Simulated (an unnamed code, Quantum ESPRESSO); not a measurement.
# 1T-SnSSe, 1 layer: the gap along the path at a withheld member of a series

Method. Quantum ESPRESSO 7.5, PBE, GBRV ultrasoft. Cell and atoms are first relaxed; each strained cell is then held and the atoms relax in it. A periodic run with 15 Å of vacuum in the starting cell and a dipole correction gives the vacuum levels, and bands follow along a path. The series steps biaxial strain.

| biaxial strain | gap along the path (eV) |
| --- | --- |
| -4 % | 0.623 |
| -3 % | 0.706 |
| -2 % | 0.782 |
| -1 % | 0.853 |
| 0 % | 0.917 |
| 1 % | 0.981 |
| 2 % | 1.035 |
| 3 % | 1.082 |

To predict: What is the gap along the path at 4 %?

By hand: The rows at 2 % and 3 % give a slope of (1.082 − (1.035))/(3 − (2)) = 0.047, so a straight line gives 1.129 eV. A parabola through these and the row at 1 % gives 1.122 eV.

**The withheld run.** 1.118 eV. The line misses by +0.011 and the parabola by +0.004 eV. The parabola does better.

Caveats: Semilocal gaps are too small; the 1×1 cell can't ripple over many cells under compression as a free sheet would. No spin-orbit coupling.

Wall times in the study that this comes from, which may hold more runs than are used here (PBE, SnSeS, 3 atoms), all on 4 MPI ranks of Arm Neoverse V1, shared host:

| program | run | k-mesh | cutoff | runs | wall time |
| --- | --- | --- | --- | --- | --- |
| Quantum ESPRESSO's pw.x | relaxation of atoms | 12×12×1 | 50 Ry | 9 | 31 s to 2.9 min each |
| Quantum ESPRESSO's pw.x | SCF | 12×12×1 | 40 Ry | 9 | 55 to 63 s each |
| Quantum ESPRESSO's pp.x | post-processing | – | – | 9 | 1.1 to 1.2 s each |
| Quantum ESPRESSO's pw.x | bands at fixed density | – | 40 Ry | 9 | 29 to 30 s each |

Each time is that of one step. Some steps read the files of earlier runs, which need not all be listed here.
